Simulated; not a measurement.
Computed results, one entry a study.

### The perfect Mo wire along [100], 5 atoms a period

The cell holds 5 atoms: 5 Mo. Cell: a = 9.960 Å, b = 9.960 Å, c = 3.558 Å, α = 90.0°, β = 90.0°, γ = 90.0°. Vacuum lies along a and b. The structure's axis is c.

```
Mo
1.0
     9.96000    0.00000    0.00000
     0.00000    9.96000    0.00000
     0.00000    0.00000    3.55795
Mo
5
Cartesian
  4.9800 4.9800 0.0000
  3.7160 3.7160 1.7790
  3.7160 6.2440 1.7790
  6.2440 3.7160 1.7790
  6.2440 6.2440 1.7790
```

- method: DFT PBE, plane waves, PAW; relaxation of a wire's period; PAW set soft_1 (and 1 further level or step)
- program: unnamed code
- settings of one run: cutoff 420 eV, 1×1×26 k-mesh, Fermi-Dirac occupations, smearing width 0.05 eV, PAW set soft 1
- cost: 2 runs, 38 s in all on 4 threads of Arm Neoverse V1, shared host (the runs of this entry)
- notes: Values taken over the cell’s volume include its vacuum.
- cell length, PBE: 3.558 Å
- ballistic conductance by band crossings, a lower bound, PBE: 1 G₀

Under PBE the cell's length is 3.56 Å, and the bands cross the Fermi level 1 times between Γ and Z, which gives a perfect wire at least 1 G₀ (opposite crossings within one step of the path cancel in such a count). No spin was allowed, though thin wires with open d shells can turn magnetic.

[Logs are printed without paths, hosts, clocks, repeated set-up lines and the standing remarks that a program may print on its own settings, such as how far it seeks lower states.]

[Hosts, paths, dates, database ids (printed as entryN), source tags and the programs' standing remarks are cut or masked in the printed files.]
